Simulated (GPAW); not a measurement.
# Screening of a field by honeycomb GeSe monolayer

Aim: the dipole that a field along the normal induces in honeycomb GeSe monolayer.

Method: GPAW, PAW setups; layer in a repeated cell with vacuum, relaxation of atoms and in-plane cell, in the first sound run; inputs show where later runs differ, in GPAW 26.7.0.

### 1. Set-up

The cell holds 2 atoms: 1 Se and 1 Ge. Its edges and angles: a = 3.670 Å, b = 3.670 Å, c = 19.450 Å, α = 90.0°, β = 90.0°, γ = 120.0°. Vacuum lies along c.

### 2. Relaxation

Forces are removed first; all later runs use this geometry.

Contents of run.py:

```python
import json
import numpy as np
from ase import Atoms
from ase.filters import FrechetCellFilter
from ase.optimize import BFGS
from gpaw import GPAW, PW

slab = Atoms(
    ['Se', 'Ge'],
    positions=[
        [1.83500, 1.05944, 9.00000],
        [-0.00000, 2.11888, 10.45000]],
    cell=[[3.67, 0.0, 0.0], [-1.835, 3.17831, 0.0], [0.0, 0.0, 19.45]],
    pbc=[True, True, True])

slab.calc = GPAW(mode=PW(600), xc='PBE', kpts={'size': (9, 9, 1), 'gamma': True},
                 occupations={'name': 'fermi-dirac', 'width': 0.05}, nbands='200%',
                 convergence={'density': 1e-05}, maxiter=200,
                 symmetry={'tolerance': 1e-3}, txt='slab.txt')
result = {}
# The in-plane cell is free; stress needs a cell that repeats along all three vectors
path = []
opt = BFGS(FrechetCellFilter(slab, mask=[1, 1, 0, 0, 0, 1]), maxstep=0.2)
opt.attach(lambda: path.append((slab.get_potential_energy(), slab.positions.tolist(), slab.get_forces().tolist())))
result['relaxed'] = bool(opt.run(fmax=0.02, steps=45))
result['path'] = path
result['cell'] = slab.cell.tolist()
print('in-plane lattice', slab.cell.cellpar().round(4)[[0, 1, 5]])
energy = slab.get_potential_energy()
fermi = slab.calc.get_fermi_level()
v = slab.calc.get_electrostatic_potential().mean((0, 1)) - fermi
n = slab.calc.get_pseudo_density().mean((0, 1))
L = slab.cell[2, 2]
z = np.arange(len(v)) * L / len(v)
low, high = slab.positions[:, 2].min(), slab.positions[:, 2].max()
below, above = np.interp([low - 6.8, high + 6.8], z, v)
slopes = [np.interp(x, z, np.gradient(v, z)) for x in (low - 6.8, high + 6.8)]
eps = np.array([[slab.calc.get_eigenvalues(k, s) for k in range(len(slab.calc.get_ibz_k_points()))]
                for s in range(slab.calc.get_number_of_spins())]) - fermi
top, bottom = eps[eps < 0].max(), eps[eps > 0].min()
dipole = slab.get_dipole_moment()[2]
print(f'energy {energy:.4f} eV, Fermi level {fermi:.4f} eV, dipole {dipole:.5f} e A')
print(f'potential 6.8 A off the faces, from the Fermi level: lower {below:.4f} eV, upper {above:.4f} eV')
print(f'slope of the potential there: lower {slopes[0]:.5f}, upper {slopes[1]:.5f} eV/A')
print(f'nearest levels on the mesh: {top:.4f} and {bottom:.4f} eV')
print('magnetic moment', round(slab.get_magnetic_moment(), 3))
result.update(energy=energy, fermi=fermi, dipole=dipole, below=below, above=above, slopes=slopes, edges=[top, bottom],
              z=z.tolist(), v=v.tolist(), n=n.tolist(), positions=slab.positions.tolist(),
              forces=slab.get_forces(apply_constraint=False).tolist(), moments=slab.get_magnetic_moments().tolist())
json.dump(result, open('result.json', 'w'))
```

The run is started by

```bash
$ OMP_NUM_THREADS=1 OPENBLAS_NUM_THREADS=1 python run.py
```

What it wrote:

```text
Step          Energy          fmax
BFGS:    0       -8.383056        0.039832
BFGS:    1       -8.383111        0.025335
BFGS:    2       -8.383153        0.005439
in-plane lattice [  3.6675   3.6675 120.    ]
energy -8.3832 eV, Fermi level -2.4862 eV, dipole 0.03909 e A
potential 6.8 A off the faces, from the Fermi level: lower 4.7731 eV, upper 4.6380 eV
slope of the potential there: lower 0.03057, upper 0.03079 eV/A
nearest levels on the mesh: -1.1324 and 1.1672 eV
magnetic moment 0.0
```

Wall time 33 s (1 thread of Arm Neoverse V2, shared host); peak memory 0.27 GiB.

This step gave:

```
dipole along the normal                    : 0.03909 e·Å
levels nearest the Fermi level on the mesh : -1.132, 1.167 eV from the Fermi level
```

The electrostatic potential energy of an electron (without an applied field's), less the Fermi level, planar mean by z:

z (Å), electrostatic potential energy of an electron (without an applied field's), less the Fermi level, planar mean (eV) and a bar from the least value:
```
        0        4.7 ##############################
        1        4.7 ##############################
        2        4.8 ##############################
        3        4.8 ##############################
        4        4.8 ##############################
        5        4.9 ##############################
        6        4.9 ##############################
        7        4.8 ##############################
        8        2.6 ###########################
        9      -16.3 
       10       -7.4 #############
       11       -3.5 ##################
       12        3.8 #############################
       13        4.5 #############################
       14        4.5 ##############################
       15        4.6 ##############################
       16        4.6 ##############################
       17        4.6 ##############################
       18        4.7 ##############################
       19        4.7 ##############################
```

The pseudo valence density, planar mean oscillates, so the rows of the table below give means over windows of 0.5 Å about each position, cut where the curve ends. Its maxima inside the range that stand out by 2 % of the span (Å: e/Å³): 8.68: 0.310, 9.55: 0.387, 10.94: 0.222. Its minima: 9.03: 0.189, 10.42: 0.0206.

Table of pseudo valence density, planar mean by z; means over each step:

z (Å), pseudo valence density, planar mean (e/Å³) and a bar:
```
      5.0      0.000 
      5.5      0.000 
      6.0      0.000 
      6.5      0.002 
      7.0      0.007 #
      7.5      0.029 ##
      8.0      0.116 #########
      8.5      0.269 ######################
      9.0      0.245 ####################
      9.5      0.370 ##############################
     10.0      0.291 ########################
     10.5      0.081 #######
     11.0      0.187 ###############
     11.5      0.086 #######
     12.0      0.026 ##
     12.5      0.007 #
     13.0      0.002 
     13.5      0.001 
     14.0      0.000 
     14.5      0.000
```

The atoms hardly moved: the energy changed by under 0.1 meV. The largest force left on a free atom is 0.0041 eV/Å.

### 3. Plane waves, PBE

The work function is the vacuum plateau of the electrostatic potential less the Fermi level; a dipole layer lets the two faces have plateaus of their own.

This step: GPAW, PAW setups; slab in vacuum (GPAW 26.7.0).

Edit run.py of step 2 so:

```diff
@@ -3,4 +3,2 @@
 from ase import Atoms
-from ase.filters import FrechetCellFilter
-from ase.optimize import BFGS
 from gpaw import GPAW, PW
@@ -10,20 +8,13 @@
     positions=[
-        [1.83500, 1.05944, 9.00000],
-        [-0.00000, 2.11888, 10.45000]],
-    cell=[[3.67, 0.0, 0.0], [-1.835, 3.17831, 0.0], [0.0, 0.0, 19.45]],
-    pbc=[True, True, True])
+        [1.83375, 1.05872, 9.00000],
+        [0.00000, 2.11743, 10.44662]],
+    cell=[[3.6675, 0.0, 0.0], [-1.83375, 3.17614, 0.0], [0.0, 0.0, 19.4466]],
+    pbc=[True, True, False])
 
-slab.calc = GPAW(mode=PW(600), xc='PBE', kpts={'size': (9, 9, 1), 'gamma': True},
+slab.calc = GPAW(mode=PW(400), xc='PBE', kpts={'size': (9, 9, 1), 'gamma': True},
                  occupations={'name': 'fermi-dirac', 'width': 0.05}, nbands='200%',
                  convergence={'density': 1e-05}, maxiter=200,
+                 poissonsolver={'dipolelayer': 'xy'},
                  symmetry={'tolerance': 1e-3}, txt='slab.txt')
 result = {}
-# The in-plane cell is free; stress needs a cell that repeats along all three vectors
-path = []
-opt = BFGS(FrechetCellFilter(slab, mask=[1, 1, 0, 0, 0, 1]), maxstep=0.2)
-opt.attach(lambda: path.append((slab.get_potential_energy(), slab.positions.tolist(), slab.get_forces().tolist())))
-result['relaxed'] = bool(opt.run(fmax=0.02, steps=45))
-result['path'] = path
-result['cell'] = slab.cell.tolist()
-print('in-plane lattice', slab.cell.cellpar().round(4)[[0, 1, 5]])
 energy = slab.get_potential_energy()
```

What it wrote:

```text
energy -8.3707 eV, Fermi level -2.5345 eV, dipole 0.03126 e A
potential 6.8 A off the faces, from the Fermi level: lower 4.9927 eV, upper 4.5174 eV
slope of the potential there: lower -0.00011, upper 0.00010 eV/A
nearest levels on the mesh: -1.0877 and 1.2123 eV
magnetic moment 0.0
```

The job ended after 8.3 s (1 thread; peak memory 0.17 GiB).

Numbers from this step:

```
dipole along the normal                    : 0.03126 e·Å
levels nearest the Fermi level on the mesh : -1.088, 1.212 eV from the Fermi level
upper work function                        : 4.517 eV
lower work function                        : 4.993 eV
upper ionisation energy                    : 5.605 eV
```

The electrostatic potential energy of an electron (without an applied field's), less the Fermi level, planar mean by z:

z (Å), electrostatic potential energy of an electron (without an applied field's), less the Fermi level, planar mean (eV) and a bar from the least value:
```
      0.0        4.8 ##############################
      0.5        5.0 ##############################
      1.0        5.0 ##############################
      1.5        5.0 ##############################
      2.0        5.0 ##############################
      2.5        5.0 ##############################
      3.0        5.0 ##############################
      3.5        5.0 ##############################
      4.0        5.0 ##############################
      4.5        5.0 ##############################
      5.0        5.0 ##############################
      5.5        5.0 ##############################
      6.0        5.0 ##############################
      6.5        5.0 ##############################
      7.0        4.9 ##############################
      7.5        4.5 #############################
      8.0        2.7 ###########################
      8.5       -4.5 #################
      9.0      -16.2 
      9.5       -7.3 #############
     10.0       -7.5 ############
     10.5      -12.9 #####
     11.0       -3.4 ##################
     11.5        2.2 ##########################
     12.0        3.9 ############################
     12.5        4.3 #############################
     13.0        4.5 #############################
     13.5        4.5 #############################
     14.0        4.5 #############################
     14.5        4.5 #############################
     15.0        4.5 #############################
     15.5        4.5 #############################
     16.0        4.5 #############################
     16.5        4.5 #############################
     17.0        4.5 #############################
     17.5        4.5 #############################
     18.0        4.5 #############################
     18.5        4.5 #############################
     19.0        4.5 #############################
```

The pseudo valence density, planar mean oscillates, so the rows of the table below give means over windows of 1 Å about each position, cut where the curve ends. Its maxima inside the range that stand out by 2 % of the span (Å: e/Å³): 8.6: 0.317, 9.5: 0.391, 11.0: 0.209. Its minima: 9.1: 0.208, 10.4: 0.0410.

Pseudo valence density, planar mean against z; means over each step:

| z (Å) | pseudo valence density, planar mean (e/Å³) |
| --- | --- |
| 5 | 2.8e-5 |
| 6 | 4.6e-4 |
| 7 | 0.00873 |
| 8 | 0.130 |
| 9 | 0.286 |
| 10 | 0.256 |
| 11 | 0.144 |
| 12 | 0.0313 |
| 13 | 0.00242 |
| 14 | 1.8e-4 |
| 15 | 1.3e-5 |

The layer is gapped, so the Fermi level lies somewhere inside the gap, set by smearing and numerics, and these work functions are no property of the material; the band edges below the vacuum level are. The potential is flat to 1.1e-4 eV/Å where it is read, so the vacuum is wide enough.

### 4. In a field

A uniform field along the normal polarises the slab; the atoms stay fixed, so this is the electronic response alone.

Edit run.py of step 3 so:

```diff
@@ -4,2 +4,3 @@
 from gpaw import GPAW, PW
+from gpaw.external import ConstantElectricField
 
@@ -17,2 +18,3 @@
                  poissonsolver={'dipolelayer': 'xy'},
+                 external=ConstantElectricField(-0.2, [0, 0, 1]),
                  symmetry={'tolerance': 1e-3}, txt='slab.txt')
```

What it wrote:

```text
energy -8.3698 eV, Fermi level -2.4380 eV, dipole -0.02085 e A
potential 6.8 A off the faces, from the Fermi level: lower 4.5024 eV, upper 4.8263 eV
slope of the potential there: lower -0.00011, upper 0.00011 eV/A
nearest levels on the mesh: -1.2112 and 1.0872 eV
magnetic moment 0.0
```

Run time: 27 s. Hardware: 1 thread; peak memory 0.22 GiB.

This step gave:

| Property | Result |
| --- | --- |
| dipole along the normal | -0.02085 e·Å |
| levels nearest the Fermi level on the mesh | -1.211, 1.087 eV from the Fermi level |
| potential below the slab, the applied field's own ramp left out | 4.502 eV from the Fermi level |
| potential above the slab, the applied field's own ramp left out | 4.826 eV from the Fermi level |

Electrostatic potential energy of an electron (without an applied field's), less the Fermi level, planar mean against z:

| z (Å) | electrostatic potential energy of an electron (without an applied field's), less the Fermi level, planar mean (eV) |
| --- | --- |
| 0 | 4.66 |
| 1 | 4.50 |
| 2 | 4.50 |
| 3 | 4.50 |
| 4 | 4.50 |
| 5 | 4.50 |
| 6 | 4.50 |
| 7 | 4.39 |
| 8 | 2.26 |
| 9 | -16.4 |
| 10 | -7.52 |
| 11 | -3.30 |
| 12 | 4.14 |
| 13 | 4.77 |
| 14 | 4.82 |
| 15 | 4.83 |
| 16 | 4.83 |
| 17 | 4.83 |
| 18 | 4.83 |
| 19 | 4.83 |

The dipole is now -0.0208 e Å, against 0.031 in the run without a field.

### 5. Field on

Edit run.py of step 4 so:

```diff
@@ -18,3 +18,3 @@
                  poissonsolver={'dipolelayer': 'xy'},
-                 external=ConstantElectricField(-0.2, [0, 0, 1]),
+                 external=ConstantElectricField(-0.1, [0, 0, 1]),
                  symmetry={'tolerance': 1e-3}, txt='slab.txt')
```

What it wrote:

```text
energy -8.3690 eV, Fermi level -2.4665 eV, dipole 0.00491 e A
potential 6.8 A off the faces, from the Fermi level: lower 4.7278 eV, upper 4.6515 eV
slope of the potential there: lower -0.00011, upper 0.00011 eV/A
nearest levels on the mesh: -1.1685 and 1.1308 eV
magnetic moment 0.0
```

Elapsed: 34 s, on 1 thread; peak memory 0.22 GiB.

Numbers from this step:

| Quantity | Value |
| --- | --- |
| dipole along the normal | 0.004912 e·Å |
| levels nearest the Fermi level on the mesh | -1.168, 1.131 eV from the Fermi level |
| potential below the slab, the applied field's own ramp left out | 4.728 eV from the Fermi level |
| potential above the slab, the applied field's own ramp left out | 4.652 eV from the Fermi level |

Table of electrostatic potential energy of an electron (without an applied field's), less the Fermi level, planar mean by z:

| z (Å) | electrostatic potential energy of an electron (without an applied field's), less the Fermi level, planar mean (eV) |
| --- | --- |
| 0.0 | 4.69 |
| 0.5 | 4.73 |
| 1.0 | 4.73 |
| 1.5 | 4.73 |
| 2.0 | 4.73 |
| 2.5 | 4.73 |
| 3.0 | 4.73 |
| 3.5 | 4.73 |
| 4.0 | 4.73 |
| 4.5 | 4.73 |
| 5.0 | 4.73 |
| 5.5 | 4.73 |
| 6.0 | 4.72 |
| 6.5 | 4.70 |
| 7.0 | 4.61 |
| 7.5 | 4.21 |
| 8.0 | 2.45 |
| 8.5 | -4.66 |
| 9.0 | -16.3 |
| 9.5 | -7.37 |
| 10.0 | -7.51 |
| 10.5 | -12.9 |
| 11.0 | -3.39 |
| 11.5 | 2.26 |
| 12.0 | 3.99 |
| 12.5 | 4.47 |
| 13.0 | 4.60 |
| 13.5 | 4.64 |
| 14.0 | 4.65 |
| 14.5 | 4.65 |
| 15.0 | 4.65 |
| 15.5 | 4.65 |
| 16.0 | 4.65 |
| 16.5 | 4.65 |
| 17.0 | 4.65 |
| 17.5 | 4.65 |
| 18.0 | 4.65 |
| 18.5 | 4.65 |
| 19.0 | 4.65 |

The dipole is now 0.00491 e Å, against 0.031 in the run without a field.

### 6. Field on

Edit run.py of step 5 so:

```diff
@@ -18,3 +18,3 @@
                  poissonsolver={'dipolelayer': 'xy'},
-                 external=ConstantElectricField(-0.1, [0, 0, 1]),
+                 external=ConstantElectricField(-0.05, [0, 0, 1]),
                  symmetry={'tolerance': 1e-3}, txt='slab.txt')
```

What it wrote:

```text
energy -8.3695 eV, Fermi level -2.4563 eV, dipole 0.01777 e A
potential 6.8 A off the faces, from the Fermi level: lower 4.8161 eV, upper 4.5401 eV
slope of the potential there: lower -0.00011, upper 0.00011 eV/A
nearest levels on the mesh: -1.1721 and 1.1276 eV
magnetic moment 0.0
```

Elapsed: 32 s, on 1 thread; peak memory 0.22 GiB.

### 7. In a field

Edit run.py of step 6 so:

```diff
@@ -18,3 +18,3 @@
                  poissonsolver={'dipolelayer': 'xy'},
-                 external=ConstantElectricField(-0.05, [0, 0, 1]),
+                 external=ConstantElectricField(0.05, [0, 0, 1]),
                  symmetry={'tolerance': 1e-3}, txt='slab.txt')
```

What it wrote:

```text
energy -8.3726 eV, Fermi level -2.4835 eV, dipole 0.04342 e A
potential 6.8 A off the faces, from the Fermi level: lower 5.0403 eV, upper 4.3657 eV
slope of the potential there: lower -0.00011, upper 0.00010 eV/A
nearest levels on the mesh: -1.1329 and 1.1675 eV
magnetic moment 0.0
```

Wall time 29 s (1 thread); peak memory 0.22 GiB.

### 8. Field on

Edit run.py of step 7 so:

```diff
@@ -18,3 +18,3 @@
                  poissonsolver={'dipolelayer': 'xy'},
-                 external=ConstantElectricField(0.05, [0, 0, 1]),
+                 external=ConstantElectricField(0.1, [0, 0, 1]),
                  symmetry={'tolerance': 1e-3}, txt='slab.txt')
```

What it wrote:

```text
energy -8.3751 eV, Fermi level -2.4738 eV, dipole 0.05624 e A
potential 6.8 A off the faces, from the Fermi level: lower 5.1291 eV, upper 4.2555 eV
slope of the potential there: lower -0.00011, upper 0.00010 eV/A
nearest levels on the mesh: -1.1372 and 1.1635 eV
magnetic moment 0.0
```

Wall time 29 s (1 thread); peak memory 0.22 GiB.

(Part 1 of 2 ends here.)

[Logs are printed without paths, hosts, clocks, repeated set-up lines and the standing remarks that a program may print on its own settings, such as how far it seeks lower states.]

[Hosts, paths, dates, database ids (printed as entryN), source tags and the programs' standing remarks are cut or masked in the printed files.]
